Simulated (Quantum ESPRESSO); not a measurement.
# OH on Ti(0001), hcp start, 2x2 cell: work function, bands and core levels, part 3 of 6

What would XPS and UPS show for OH on Ti(0001), hcp start, 2x2 cell?

Quantum ESPRESSO 7.5; DFT, PBE, plane waves, ultrasoft GBRV pseudopotentials, scalar-relativistic.

So far, work function, upper face (eV): step 3 (the clean face: planar potential) 4.43.

## 5. Relaxation

System of this step: Ti16HO. The cell holds 18 atoms: 1 H, 1 O and 16 Ti. Cell: a = 5.880 Å, b = 5.880 Å, c = 23.925 Å, α = 90.0°, β = 90.0°, γ = 60.0°. It derives from Ti. How the cell was made: adsorbate; added: OH; site: hcp; coverage 0.25 monolayer; cell: 2x2; on one face. Regions: ad, 2 atoms (1 H and 1 O); L1, 4 atoms (4 Ti); L2, 4 atoms (4 Ti); L3, 4 atoms (4 Ti); rest, 4 atoms (4 Ti). Vacuum lies along c.

Levels and vacuum steps follow bond lengths, so the atoms are relaxed first. 8 atoms are held to stand for the bulk. A dipole correction cancels the field between unlike faces.

Contents of relax.in:

```
&control
  calculation = 'relax'
  prefix = 'pes'
  outdir = './tmp'
  pseudo_dir = './pp'
  tprnfor = .true.
  nstep = 45
  forc_conv_thr = 0.00117
  tefield = .true.
  dipfield = .true.
/
&system
  ibrav = 0
  nat = 18
  ntyp = 3
  ecutwfc = 40.0
  ecutrho = 200.0
  occupations = 'smearing'
  nbnd = 114
  smearing = 'fd'
  degauss = 0.00367
  edir = 3
  emaxpos = 0.98
  eopreg = 0.04
  eamp = 0.0
/
&electrons
  conv_thr = 1.1e-07
  mixing_beta = 0.3
  electron_maxstep = 120
  mixing_mode = 'local-TF'
/
&ions
/
ATOMIC_SPECIES
H 1.0080 h_pbe_v1.4.uspp.F.UPF
O 15.9990 o_pbe_v1.2.uspp.F.UPF
Ti 47.8670 ti_pbe_v1.4.uspp.F.UPF
CELL_PARAMETERS angstrom
 5.880000000 0.000000000 0.000000000
 2.940000000 5.092229374 0.000000000
 0.000000000 0.000000000 23.925000000
ATOMIC_POSITIONS crystal
H 0.429471837 0.333333333 0.686520376
O 0.334723527 0.333333333 0.653082550
Ti 0.000000000 0.000000000 0.605015674
Ti 0.500000000 0.000000000 0.605015674
Ti 0.000000000 0.500000000 0.605015674
Ti 0.500000000 0.500000000 0.605015674
Ti 0.833333333 0.333333333 0.507836991
Ti 0.333333333 0.333333333 0.507836991
Ti 0.833333333 0.833333333 0.507836991
Ti 0.333333333 0.833333333 0.507836991
Ti 0.000000000 0.000000000 0.410658307 0 0 0
Ti 0.500000000 0.000000000 0.410658307 0 0 0
Ti 0.000000000 0.500000000 0.410658307 0 0 0
Ti 0.500000000 0.500000000 0.410658307 0 0 0
Ti 0.833333333 0.333333333 0.313479624 0 0 0
Ti 0.333333333 0.333333333 0.313479624 0 0 0
Ti 0.833333333 0.833333333 0.313479624 0 0 0
Ti 0.333333333 0.833333333 0.313479624 0 0 0
K_POINTS automatic
6 6 1 0 0 0
```

Started as:

```console
OMP_NUM_THREADS=1 mpirun -n 4 pw.x -nk 4 -in relax.in > relax.out
```

Log:

```text
[banner, memory and clock lines left out]
Program PWSCF v.7.5 starts

          URL

     Presently no symmetry can be used with electric field

     G-vector sticks info

     bravais-lattice index     =            0
     lattice parameter (alat)  =      11.1116  a.u.
     unit-cell volume          =    4834.3026 (a.u.)^3
     number of atoms/cell      =           18
     number of atomic types    =            3
     number of electrons       =       199.00
     number of Kohn-Sham states=          114
     kinetic-energy cutoff     =      40.0000  Ry
     charge density cutoff     =     200.0000  Ry
     scf convergence threshold =      1.1E-07
     mixing beta               =       0.3000
     number of iterations used =            8  local-TF  mixing
     energy convergence thresh.=      1.0E-04
     force convergence thresh. =      1.2E-03
     Exchange-correlation=  SLA  PW   PBX  PBC
                           (   1   4   3   4   0   0   0)
     nstep                     =           45

     celldm(1)=  11.111590  celldm(2)=   0.000000  celldm(3)=   0.000000
     celldm(4)=   0.000000  celldm(5)=   0.000000  celldm(6)=   0.000000

     crystal axes: (cart. coord. in units of alat)
               a(1) = (   1.000000   0.000000   0.000000 )
               a(2) = (   0.500000   0.866025   0.000000 )
               a(3) = (   0.000000   0.000000   4.068878 )

     reciprocal axes: (cart. coord. in units 2 pi/alat)
               b(1) = (  1.000000 -0.577350  0.000000 )
               b(2) = (  0.000000  1.154701  0.000000 )
               b(3) = (  0.000000  0.000000  0.245768 )

     PseudoPot. # 1 for H  read from file:
     ./pp/h_pbe_v1.4.uspp.F.UPF
     Pseudo is Ultrasoft, Zval =  1.0
     Generated by new atomic code, or converted to UPF format
     Using radial grid of  615 points,  2 beta functions with:
                l(1) =   0
                l(2) =   0
     Q(r) pseudized with  8 coefficients,  rinner =    0.700

     PseudoPot. # 2 for O  read from file:
     ./pp/o_pbe_v1.2.uspp.F.UPF
     Pseudo is Ultrasoft + core correction, Zval =  6.0
     Generated by new atomic code, or converted to UPF format
     Using radial grid of  737 points,  5 beta functions with:
                l(1) =   0
[...]
Q(r) pseudized with  8 coefficients,  rinner =    0.900   0.900   0.900
                                                       0.900   0.900

     PseudoPot. # 3 for Ti read from file:
     ./pp/ti_pbe_v1.4.uspp.F.UPF
     Pseudo is Ultrasoft + core correction, Zval = 12.0
     Generated by new atomic code, or converted to UPF format
     Using radial grid of  851 points,  6 beta functions with:
[...]
l(5) =   2
                l(6) =   2
[...]
convergence has been achieved in  49 iterations

[...]
Forces acting on atoms (cartesian axes, Ry/au):

     atom    1 type  1   force =    -0.00293213   -0.00258518    0.04247604
     atom    2 type  2   force =     0.00092788   -0.00058672    0.01075033
     atom    3 type  3   force =     0.00057240    0.00221210   -0.04743955
[...]
atom   17 type  3   force =     0.00047879    0.00033393    0.02031086
     atom   18 type  3   force =    -0.00040298    0.00015468    0.02033907

     Total force =     0.093451     Total SCF correction =     0.000589

     BFGS Geometry Optimization
     Energy error            =      3.4E-03 Ry
     Gradient error          =      4.7E-02 Ry/Bohr

     number of scf cycles    =   1
     number of bfgs steps    =   0

     energy             new  =   -1941.0962958875 Ry

     new trust radius        =       0.0474945492 bohr
     new conv_thr            =       0.0000001100 Ry

ATOMIC_POSITIONS (crystal)
H                0.4293422802        0.3330646851        0.6874598682
O                0.3348375184        0.3332723618        0.6533203277
Ti              -0.0000634253        0.0002298779        0.6039663979
[...]
Ti               0.8333063838        0.8332043084        0.5083452294
Ti               0.3334591422        0.8332534419        0.5083629855
Ti               0.0000000000        0.0000000000        0.4106583070    0   0   0
Ti               0.5000000000        0.0000000000        0.4106583070    0   0   0
Ti               0.0000000000        0.5000000000        0.4106583070    0   0   0
[...]
Ti               0.8333333330        0.8333333330        0.3134796240    0   0   0
Ti               0.3333333330        0.8333333330        0.3134796240    0   0   0

     XML data file
     NEW-OLD atomic charge density approx. for the potential

     Check: negative core charge=   -0.000004

[...]
per-process dynamical memory:   446.3 Mb

     Self-consistent Calculation

[...]
c_bands:  2 eigenvalues not converged
     c_bands:  2 eigenvalues not converged
[...]
negative rho (up, down):  2.835E-02 0.000E+00

     Adding external electric field

     Computed dipole along edir(3) :
        Dipole                0.3152 Ry au,          0.8013 Debye
        Dipole field          0.0008 Ry au,

        Potential amp.       -0.0711 Ry
        Total length         43.4032 bohr

     total energy              =   -1941.10401796 Ry
     estimated scf accuracy    <       0.00000048 Ry

     iteration # 24     ecut=    40.00 Ry     beta= 0.30
     Davidson diagonalization with overlap
     ethr =  2.41E-10,  avg # of iterations =  5.3

     negative rho (up, down):  2.835E-02 0.000E+00

     Adding external electric field

     Computed dipole along edir(3) :
        Dipole                0.3153 Ry au,          0.8014 Debye
        Dipole field          0.0008 Ry au,

        Potential amp.       -0.0711 Ry
        Total length         43.4032 bohr

     total energy              =   -1941.10401802 Ry
     estimated scf accuracy    <       0.00000037 Ry

     iteration # 25     ecut=    40.00 Ry     beta= 0.30
     Davidson diagonalization with overlap
     ethr =  1.87E-10,  avg # of iterations =  1.8
[key lines of the parts left out:]
the Fermi energy is     3.0734 ev
```

It took 40 min on 4 MPI ranks of Arm Neoverse V2, shared host.

The run was cut off at its time limit.

(Continued in part 4 of 6.)

[Logs are printed without paths, hosts, clocks, repeated set-up lines and the standing remarks that a program may print on its own settings, such as how far it seeks lower states.]

[Hosts, paths, dates, database ids (printed as entryN), source tags and the programs' standing remarks are cut or masked in the printed files.]

[Maps of the electrostatic potential energy from the unnamed code leave out the sawtooth potential of an applied field or a dipole correction, so their vacuum need not be flat; work functions include it.]
